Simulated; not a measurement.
## The 1T-ZnF2 bilayer (AA) under a gate

Wanted: Fermi level and gate voltage of the 1T-ZnF2 bilayer (AA) as it is charged.

Main program and level: unnamed code; plane-wave DFT, PBE-D3(BJ), built-in PAW, in the first sound run; inputs show where later runs differ.

## Step 1: The structure

The cell holds 6 atoms: 4 F and 2 Zn. Its edges and angles: a = 2.439 Å, b = 2.439 Å, c = 44.650 Å, α = 90.0°, β = 90.0°, γ = 120.0°. Regions: layer 1: 1T-ZnF2, 3 atoms (2 F and 1 Zn); layer 2: 1T-ZnF2, 3 atoms (2 F and 1 Zn). Vacuum lies along c.

## Step 2: Relaxation

The starting cell is a guess, so the in-plane lattice and the atoms are relaxed first, with the slab cut off from its images along the normal.

File input.yaml:

```yaml
crystal:
  lattice:
    - [2.438894, 0.0, 0.0]
    - [-1.219447, 2.1121441611, 0.0]
    - [0.0, 0.0, 44.6497303064]
  atoms:
    - { symbol: F, position: [0.6666666667, 0.3333333333, 0.42329483] }
    - { symbol: Zn, position: [0.0, 0.0, 0.4465297425] }
    - { symbol: F, position: [0.3333333333, 0.6666666667, 0.469764655] }
    - { symbol: F, position: [0.6666666667, 0.3333333333, 0.530235345] }
    - { symbol: Zn, position: [0.0, 0.0, 0.5534702575] }
    - { symbol: F, position: [0.3333333333, 0.6666666667, 0.57670517] }
  periodic: [true, true, false]
kpoints:
  mp_grid: { grid: [18, 18, 1] }
hamiltonian:
  xc: pbe
  dispersion: d3bj
scf:
  occupations: { method: fermi_dirac, width: 0.05 }
  convergence: { dr2_threshold: 1.0e-09 }
relax:
  f_tol: 0.004
  max_steps: 90
  cell: {}
output:
  write_potential: true
  write_density: true
  volumetric_format: npy
```

Run with:

```console
$ dft run input.yaml --threads 4 --pin off --max-ram 12288MiB --backend cpu --events-out ev --progress --plain --runs-dir out
```

Numbers of over 12 decimals in the logs are rounded to 6 here.

Log:

```text
Warning: relax.cell: scf.convergence.dr2_threshold = 1e-9 eV is looser than the 2.11332038521e-10 eV advised for a relaxation that steers and ends on the stress (1e-10 eV for each atom of the cell: 6, times the square of relax.cell.stress_2d_tol = 0.05 N/m over 16.8 Å (the atoms' height at the walk's start and 5 Å past either face), 2.967e-2 GPa, over a crystal's default 0.05). What an SCF threshold leaves in a stress goes as its square root, and in the free energy as the threshold itself, and one threshold admits the most on a small cell: [figures from the program's tests cut] Set scf.convergence.dr2_threshold to 2.11332038521e-10 eV or tighter. [rest of the remark cut]
Engine: dft, aarch64-unknown-linux-gnu
Pseudopotentials: kind: paw
Pseudopotential: F, paw, valence charge 7, recommended cutoff 420 eV (normal), F.paw
Pseudopotential: Zn, paw, valence charge 12, recommended cutoff 420 eV (normal), Zn.paw
Functional definition: PBE
  parameter kappa = 0.804
  parameter beta = 0.066725
  exchange = pbe_x(kappa = kappa, mu = beta*pi^2/3)
  correlation = pbe_c(beta = beta)
Crystal: 6 atoms, lattice volume = 230.004 Å³
Basis set: ecut = 420 eV, 4367 PW (Γ), exchange–correlation on 36×36×600 points (8 copies of the dense FFT grid, shifted against one another)
Bands: 32, of which v1, the nominal top of the filled ones, is band 26 counted from 1 (25 counted from 0)
Symmetry: 12 space group operations
Space group: P-3m1 (ITA 164), of the structure as read, at distance tolerance 6.1e-5 Å
k-points: 37 of 324
Non-local potential: F, projectors of the file, l = 0: 2, l = 1: 2, l = 2: 1
Non-local potential: Zn, projectors of the file, l = 0: 2, l = 1: 2, l = 2: 3, l = 3: 1
PAW form: soft (Blöchl's): semilocal exchange-correlation on the pseudo side does not see the compensation charge
PAW one-centre angular grid: F, 110 points (default); XC on 64 Gauss nodes
PAW one-centre angular grid: Zn, 590 points (default); XC on 64 Gauss nodes
Initial density: superposition of atomic densities (neutral atoms: chi_scale 0, normalization atom), corrected by the library's trained network
Initial wavefunctions: pseudopotential atomic-orbital guess
Functional: x = pbe(κ = 0.804, μ = 0.219515), c = pbe(β = 0.066725)
SCF iter   1: F=—  HF=-9863.107474 eV  |F-HF|=—  |Δ(HF+E_count)|=         —  Δρ=2.85e-3  dr2=2.96e-2  ethr=1.77e-3  ⟨swp⟩=15.2  Hψ=10808  notcnv=0
preconditioner: auto → Resta (q_TF=auto, 2.129 Å⁻¹)  ε∞=1.9  [insulator: Δε(μ)=5.910 eV  Ē_g=18.478 eV  σ=0.050 eV  W_gap=1.00  n_scr=30 (ndim 8)  ℏωp=17.7 eV  f_vac=0.787  D(μ)=0.00/eV (n_scr^D=0)  ε∞_Penn≈1.9  vacuum switching on, ρ_ref=2.5e-2 e/Å³]
SCF iter   2: F=—  HF=-9863.101199 eV  |F-HF|=—  |Δ(HF+E_count)|=   6.27e-3  Δρ=1.33e-3  dr2=3.42e-3  ethr=5.70e-5  ⟨swp⟩=5.0  Hψ=3579  notcnv=0  defer=75
SCF iter   3: F=—  HF=-9863.101636 eV  |F-HF|=—  |Δ(HF+E_count)|=   4.36e-4  Δρ=4.41e-4  dr2=5.02e-4  ethr=6.57e-6  ⟨swp⟩=3.9  Hψ=3152  notcnv=0  defer=74
SCF iter   4: F=—  HF=-9863.102025 eV  |F-HF|=—  |Δ(HF+E_count)|=   3.89e-4  Δρ=1.93e-4  dr2=5.59e-5  ethr=9.65e-7  ⟨swp⟩=4.7  Hψ=3418  notcnv=0  defer=74
SCF iter   5: F=—  HF=-9863.102250 eV  |F-HF|=—  |Δ(HF+E_count)|=   2.25e-4  Δρ=4.43e-5  dr2=3.36e-6  ethr=1.08e-7  ⟨swp⟩=4.2  Hψ=3260  notcnv=0  defer=74
SCF iter   6: F=—  HF=-9863.102146 eV  |F-HF|=—  |Δ(HF+E_count)|=   1.03e-4  Δρ=1.61e-5  dr2=4.25e-7  ethr=6.46e-9  ⟨swp⟩=3.2  Hψ=2901  notcnv=0  defer=74
SCF iter   7: F=—  HF=-9863.102148 eV  |F-HF|=—  |Δ(HF+E_count)|=   1.04e-6  Δρ=1.03e-5  dr2=1.60e-7  ethr=8.18e-10  ⟨swp⟩=3.5  Hψ=2834  notcnv=0  defer=74
SCF iter   8: F=—  HF=-9863.102148 eV  |F-HF|=—  |Δ(HF+E_count)|=   7.24e-8  Δρ=2.14e-6  dr2=9.17e-9  ethr=3.08e-10  ⟨swp⟩=3.2  Hψ=2748  notcnv=0  defer=74
SCF iter   9: F=-9863.102148 eV  HF=-9863.102148 eV  |F-HF|=9.09e-10  |Δ(HF+E_count)|=   4.63e-9  Δρ=3.89e-7  dr2=1.78e-10  ethr=1.92e-12  ⟨swp⟩=11.1  Hψ=13044  notcnv=0
SCF 1 converged in 9 iterations: F = -9863.102148 eV  dr2 = 1.78e-10
  greatest PAW one-centre occupation: 1.000 electrons in one spin orbital (limit 2), on the Zn atom at site 4 (counted from 0), in its partial waves of l = 2
relax step   1: F+E_penalty+E_count = -9863.10214759 eV  Δ(F+E_penalty+E_count) = +0.000e0 eV  max|allowed force component| = 8.888e0 eV/Å  Δτ_max = 0.0000 Å  P = +167.770 N/m  Ω = 230.004 Å³  fix = [c, alpha, beta]  reactions: c +0.000 N/m  (9 SCF iters, accepted)
Crystal: 6 atoms, lattice volume = 253.049 Å³
Basis set: ecut = 420 eV, 5039 PW (Γ), exchange–correlation on 36×36×600 points (8 copies of the dense FFT grid, shifted against one another)
Initial density: handed on by an earlier stage of this run
Initial wavefunctions: those handed on with the density
iter 1 solved again at ethr=5.98e-4 eV; its pass at ethr=3.10e-3 eV (dr2=3.11e-1 eV) is discarded
SCF iter   1: F=—  HF=-9868.719355 eV  |F-HF|=—  |Δ(HF+E_count)|=         —  Δρ=1.47e-2  dr2=3.09e-1  ethr=5.98e-4  ⟨swp⟩=2.3  Hψ=9473  notcnv=0  defer=1
preconditioner: auto → Resta (q_TF=auto, 2.096 Å⁻¹)  ε∞=1.9  [insulator: Δε(μ)=5.203 eV  Ē_g=17.367 eV  σ=0.050 eV  W_gap=1.00  n_scr=28 (ndim 8)  ℏωp=16.8 eV  f_vac=0.786  D(μ)=0.00/eV (n_scr^D=0)  ε∞_Penn≈1.9  vacuum switching on, ρ_ref=2.2e-2 e/Å³]
SCF iter   2: F=—  HF=-9868.599821 eV  |F-HF|=—  |Δ(HF+E_count)|=   1.20e-1  Δρ=2.76e-3  dr2=1.28e-2  ethr=5.95e-4  ⟨swp⟩=3.8  Hψ=2886  notcnv=0  defer=8
SCF iter   3: F=—  HF=-9868.595654 eV  |F-HF|=—  |Δ(HF+E_count)|=   4.17e-3  Δρ=1.31e-3  dr2=2.77e-3  ethr=2.46e-5  ⟨swp⟩=3.2  Hψ=3194  notcnv=0  defer=25
SCF iter   4: F=—  HF=-9868.595928 eV  |F-HF|=—  |Δ(HF+E_count)|=   2.73e-4  Δρ=4.36e-4  dr2=3.48e-4  ethr=5.32e-6  ⟨swp⟩=2.8  Hψ=2545  notcnv=0  defer=27
SCF iter   5: F=—  HF=-9868.595828 eV  |F-HF|=—  |Δ(HF+E_count)|=   9.95e-5  Δρ=2.06e-4  dr2=5.33e-5  ethr=6.70e-7  ⟨swp⟩=3.4  Hψ=3066  notcnv=0  defer=27
SCF iter   6: F=—  HF=-9868.595758 eV  |F-HF|=—  |Δ(HF+E_count)|=   7.05e-5  Δρ=3.61e-5  dr2=1.64e-6  ethr=1.03e-7  ⟨swp⟩=3.1  Hψ=2508  notcnv=0  defer=27
SCF iter   7: F=—  HF=-9868.595658 eV  |F-HF|=—  |Δ(HF+E_count)|=   1.00e-4  Δρ=5.03e-6  dr2=4.07e-8  ethr=3.15e-9  ⟨swp⟩=3.6  Hψ=3028  notcnv=0  defer=30
SCF iter   8: F=—  HF=-9868.595658 eV  |F-HF|=—  |Δ(HF+E_count)|=   5.98e-8  Δρ=5.69e-6  dr2=6.73e-8  ethr=7.83e-11  ⟨swp⟩=3.5  Hψ=3155  notcnv=0  defer=30
SCF iter   9: F=—  HF=-9868.595658 eV  |F-HF|=—  |Δ(HF+E_count)|=   1.64e-8  Δρ=1.26e-6  dr2=2.17e-9  ethr=7.83e-11  ⟨swp⟩=2.4  Hψ=2156  notcnv=0  defer=31
[...]
relax step  15: F+E_penalty+E_count = -9874.32941694 eV  Δ(F+E_penalty+E_count) = +4.911e-3 eV  max|allowed force component| = 5.131e-2 eV/Å  Δτ_max = 0.0090 Å  P = -0.491 N/m  Ω = 386.234 Å³  energy of the carried Pulay correction = -2.054e-2 eV  fix = [c, alpha, beta]  reactions: c -0.000 N/m  (8 SCF iters, accepted)
relax step  16: F+E_penalty+E_count = -9874.33101073 eV  Δ(F+E_penalty+E_count) = -1.594e-3 eV  max|allowed force component| = 1.411e-2 eV/Å  Δτ_max = 0.0197 Å  P = +0.032 N/m  Ω = 385.602 Å³  energy of the carried Pulay correction = -1.962e-2 eV  fix = [c, alpha, beta]  reactions: c +0.000 N/m  (8 SCF iters, accepted)
relax step  17: F+E_penalty+E_count = -9874.33136678 eV  Δ(F+E_penalty+E_count) = -3.560e-4 eV  max|allowed force component| = 4.098e-4 eV/Å  Δτ_max = 0.0034 Å  P = -0.002 N/m  Ω = 385.389 Å³  energy of the carried Pulay correction = -1.931e-2 eV  fix = [c, alpha, beta]  reactions: c -0.000 N/m  (6 SCF iters, accepted)
relax step  18: F+E_penalty+E_count = -9874.35259288 eV  Δ(F+E_penalty+E_count) = -2.123e-2 eV  max|allowed force component| = 2.166e-3 eV/Å  Δτ_max = 0.0000 Å  P = +0.188 N/m  Ω = 385.389 Å³  fix = [c, alpha, beta]  reactions: c +0.000 N/m  stress off target by 1.88e-1 N/m on what of the cell is left free  SCF on the basis re-selected at this cell (its energy is not comparable with the rows above)  (9 SCF iters)
relax step  19: F+E_penalty+E_count = -9874.35179342 eV  Δ(F+E_penalty+E_count) = +7.995e-4 eV  max|allowed force component| = 4.170e-4 eV/Å  Δτ_max = 0.0027 Å  P = +0.001 N/m  Ω = 386.316 Å³  energy of the carried Pulay correction = -9.297e-4 eV  fix = [c, alpha, beta]  reactions: c +0.000 N/m  (7 SCF iters, accepted)
iter 1 solved again at ethr=3.08e-7 eV; its pass at ethr=3.10e-3 eV (dr2=1.60e-4 eV) is discarded
SCF iter   1: F=—  HF=-9874.352207 eV  |F-HF|=—  |Δ(HF+E_count)|=         —  Δρ=3.56e-5  dr2=1.82e-7  ethr=3.08e-7  ⟨swp⟩=4.9  Hψ=13208  notcnv=0
preconditioner: auto → Resta (q_TF=auto, 1.953 Å⁻¹)  ε∞=1.8  [insulator: Δε(μ)=4.279 eV  Ē_g=14.824 eV  σ=0.050 eV  W_gap=1.00  n_scr=26 (ndim 8)  ℏωp=13.6 eV  f_vac=0.797  D(μ)=0.00/eV (n_scr^D=0)  ε∞_Penn≈1.8  vacuum switching on, ρ_ref=1.6e-2 e/Å³]
SCF iter   2: F=—  HF=-9874.352370 eV  |F-HF|=—  |Δ(HF+E_count)|=   1.63e-4  Δρ=1.78e-5  dr2=7.75e-8  ethr=3.51e-10  ⟨swp⟩=3.9  Hψ=3481  notcnv=0
SCF iter   3: F=—  HF=-9874.352611 eV  |F-HF|=—  |Δ(HF+E_count)|=   2.41e-4  Δρ=7.14e-6  dr2=9.07e-9  ethr=1.49e-10  ⟨swp⟩=2.2  Hψ=2097  notcnv=0
iter 4 met the thresholds in force, and the SCF goes on: an eigenvalue changes by 10.48 meV, over its tolerance of 1.05 meV (output.eigenvalues, Limitations)
SCF iter   4: F=-9874.352706 eV  HF=-9874.352705 eV  |F-HF|=1.53e-7  |Δ(HF+E_count)|=   9.43e-5  Δρ=3.64e-7  dr2=3.84e-10  ethr=1.92e-12  ⟨swp⟩=17.3  Hψ=12768  notcnv=0
iter 5 met the thresholds in force, and the SCF goes on: an eigenvalue changes by 9.98 meV, over its tolerance of 1.06 meV (output.eigenvalues, Limitations)
SCF iter   5: F=-9874.352706 eV  HF=-9874.352705 eV  |F-HF|=2.78e-7  |Δ(HF+E_count)|=   1.25e-7  Δρ=1.57e-7  dr2=7.77e-11  ethr=1.00e-12  ⟨swp⟩=8.5  Hψ=8719  notcnv=0
Mixer restart at iter 5: flushing history
SCF iter   6: F=-9874.352706 eV  HF=-9874.352706 eV  |F-HF|=1.71e-10  |Δ(HF+E_count)|=   2.78e-7  Δρ=1.47e-7  dr2=9.67e-11  ethr=1.00e-12  ⟨swp⟩=10.1  Hψ=9198  notcnv=0
SCF 20 converged in 6 iterations: F = -9874.352706 eV  dr2 = 9.67e-11
relax step  20: F+E_penalty+E_count = -9874.35270558 eV  Δ(F+E_penalty+E_count) = -9.122e-4 eV  max|allowed force component| = 4.907e-4 eV/Å  Δτ_max = 0.0000 Å  P = +0.008 N/m  Ω = 386.316 Å³  fix = [c, alpha, beta]  reactions: c +0.000 N/m  stress off target by 8.20e-3 N/m on what of the cell is left free  SCF on the basis re-selected at this cell (its energy is not comparable with the rows above)  (6 SCF iters)
basis re-selected at this cell: Δ(F+E_penalty+E_count) = -9.122e-4 eV, ΔP = +0.007 N/m vs the last step (what re-selecting the basis moved, of the pressure what is left beyond the Pulay correction that the steps carried, after the strain that the cell walked since its last selection, with what the two solves' SCF thresholds leave and, on support functions, any second-order correction that the steps lacked; it is no m [...]
WARN: The output density's exchange-correlation potential varies sharply where the density is thin. Do not read a vacuum level from v_tot or v_xc, or from such a field of the output density. On a cell that repeats whose density bears no net charge and no dipole along the vacuum's axis use v_es (v_loc + v_h of the components); under efield.dipole_correction with no amplitude use v_es + v_field, which holds any externa [...]
SCF converged after 6 iterations
an eigenvalue changed by more than its tolerance at an iteration that met the thresholds in force, so the SCF went on 2 times, its first undamped step at iteration 5: the last check found none over its tolerance
Free energy (F): -9874.352706 eV
Harris-Foulkes:  -9874.352706 eV  (|F-HF|=1.71e-10)
Internal energy: -9874.352706 eV  (E = F + TS)
E sigma→0 (E₀):  -9874.352706 eV
Fermi energy:    -6.817232 eV
--- Per-component energies (eV) ---
  E_band       = -743.102575
  E_kinetic    = 1085.290004
  E_local      = -244592.219903  (includes V_loc(G=0)·N_el)
  E_nonlocal   = 1542.283475
  E_hartree    = 121408.686345
  E_xc         = -588.217857
  E_vxc        = -506.338927  (∫ρ·V_xc dr)
  E_paw        = -4476.234411  (= ΣΔE_a)
  E_vpaw       = -1089.495246  (= ΣTr[D̂ρ^β])
  E_aug_tail   = 0.007331  (compensation charges beyond the density's cutoff)
  E_ewald      = 115746.636538
  E_disp       = -0.584227  (pairwise vdW)
  E_smearing   = -0.000000  (= −TS)
  E_closure    = 0.000000  (closes the sum)
  Σ components = -9874.352706   (vs F -9874.352706, Δ=0.00e0)
--- Forces (eV/Å), atoms counted from 1 ---
  atom   1  F      0.00000000     0.00000000     0.00049073
  atom   2  Zn     0.00000000     0.00000000    -0.00026160
  atom   3  F     -0.00000000    -0.00000000    -0.00007948
  atom   4  F      0.00000000     0.00000000     0.00007948
  atom   5  Zn    -0.00000000    -0.00000000     0.00026160
  atom   6  F     -0.00000000    -0.00000000    -0.00049073
  max |Σ_I F_I| component: 3.47e-18 eV/Å
--- 2D stress c σ (N/m, compression-positive) ---
        0.008195      -0.000000      -0.000000
       -0.000000       0.008195      -0.000000
       -0.000000      -0.000000       0.000000
  P = ½ c Tr σ = 0.0082 N/m
--- Band table (eV; the first three rows and the last of 37) ---
  k-point 0: bands = [... 22 lower, -9.0836, -9.0836, -9.0560, -9.0560, -4.7765, -4.0902, -1.2280 (-1.2280°), -0.6092 (-0.6092°), ... 2 higher]
  k-point 1: bands = [... 22 lower, -9.1336, -9.1110, -9.0932, -9.0645, -4.6570, -3.9920, -1.1480 (-1.1480°), -0.5387 (-0.5387°), ... 2 higher]
  k-point 2: bands = [... 22 lower, -9.2657, -9.2640, -9.1176, -9.0858, -4.3206, -3.7122, -0.9188 (-0.9188°), -0.3361 (-0.3361°), ... 2 higher]
  k-point 36: bands = [... 22 lower, -9.4794, -9.4794, -9.3165, -9.3165, -0.1464, -0.0542, 2.9929, 3.2625, ... 2 higher]
  ° read free of the cell's end (the report's vacuum.weakly_bound_levels)
--- Relaxed structure (16 steps of the walk, 16 accepted, 4 SCFs on fresh bases) ---
  F+E_penalty+E_count = -9874.35270558 eV   max|allowed force component| = 4.907e-4 eV/Å   (the final SCF, on the basis selected at the relaxed cell)
  cell:  # Å, volume = 386.3164 Å³
    - [3.160799, 0, 0]
    - [-1.580399, 2.737332, 0]
    - [0, 0, 44.6497303064]
  atoms:
    - { symbol: F, position: [0.666667, 0.333333, 0.428013] }
    - { symbol: Zn, position: [8.335075962899689e-18, 0, 0.450081] }
    - { symbol: F, position: [0.333333, 0.666667, 0.472019] }
    - { symbol: F, position: [0.666667, 0.333333, 0.527981] }
    - { symbol: Zn, position: [-8.335075962899684e-18, 0, 0.549919] }
    - { symbol: F, position: [0.333333, 0.666667, 0.571987] }
```

It took 2.3 min on 4 threads of Arm Neoverse V1, shared host; peak memory 0.93 GiB.

Relaxation path:

```
step  energy less that of the first step (eV)  largest force component (eV/Å)  volume (Å³)
   1                                   0.0000                          8.8883       230.00
   2                                  -5.4935                          4.5632       253.05
   3                                  -8.3419                          1.7125       277.11
   4                                  -9.2987                          0.3545       302.27
   5                                  -9.3660                          0.0336       312.93
   6                                  -9.3665                          0.0144       312.66
   7                                  -9.3667                          0.0013       312.53
  8*                                 -10.3247                          0.0997       312.53
   9                                 -10.8545                          0.0285       339.92
  10                                 -11.0022                          0.0304       368.46
  11                                 -11.0012                          0.0075       369.91
  12                                 -11.0016                          0.0019       369.80
 13*                                 -11.2108                          0.0067       369.80
  14                                 -11.2322                          0.0145       380.05
  15                                 -11.2273                          0.0513       386.23
  16                                 -11.2289                          0.0141       385.60
  17                                 -11.2292                          0.0004       385.39
 18*                                 -11.2504                          0.0022       385.39
  19                                 -11.2496                          0.0004       386.32
 20*                                 -11.2506                          0.0005       386.32
```

Relaxation steps marked * repeat the geometry before them on a plane-wave basis chosen anew for their cell, so energy and pressure can jump there.

The run keeps the 12 symmetry operations that it works with, so distortions that break them were not tested.

```
cell as run  before  after   change
      a (Å)   2.439  3.161  +29.6 %
      b (Å)   2.439  3.161  +29.6 %
```

The atoms that moved most (Å, along periodic axes as changes of fractional coordinates times the final cell, across vacuum about the mean position):

```
atom     dx     dy      dz  length
  F1  0.000  0.000   0.211   0.211
  F6  0.000  0.000  -0.211   0.211
 Zn5  0.000  0.000  -0.159   0.159
 Zn2  0.000  0.000   0.159   0.159
  F3  0.000  0.000   0.101   0.101
  F4  0.000  0.000  -0.101   0.101
```

The relaxed structure:

```cif
data_structure
_symmetry_space_group_name_H-M 'P 1'
_symmetry_Int_Tables_number 1
_cell_length_a 3.1608
_cell_length_b 3.1608
_cell_length_c 44.6497
_cell_angle_alpha 90.000
_cell_angle_beta 90.000
_cell_angle_gamma 120.000
_cell_volume 386.32
loop_
_atom_site_label
_atom_site_type_symbol
_atom_site_fract_x
_atom_site_fract_y
_atom_site_fract_z
_atom_site_occupancy
F1 F 0.66667 0.33333 0.42801 1
Zn2 Zn 0.00000 0.00000 0.45008 1
F3 F 0.33333 0.66667 0.47202 1
F4 F 0.66667 0.33333 0.52798 1
Zn5 Zn 0.00000 0.00000 0.54992 1
F6 F 0.33333 0.66667 0.57199 1
```

This step gave:

```yaml
gap_on_the_k_mesh: 4.279 eV
```

The lattice constant a goes from 2.439 to 3.161 Å.

(Continued in part 2 of 3.)

[Logs are printed without paths, hosts, clocks, repeated set-up lines and the standing remarks that a program may print on its own settings, such as how far it seeks lower states.]

[Hosts, paths, dates, database ids (printed as entryN), source tags and the programs' standing remarks are cut or masked in the printed files.]

[Maps of the electrostatic potential energy from the program leave out the sawtooth potential of an applied field or a dipole correction, so their vacuum need not be flat; planar profiles and work functions include it.]
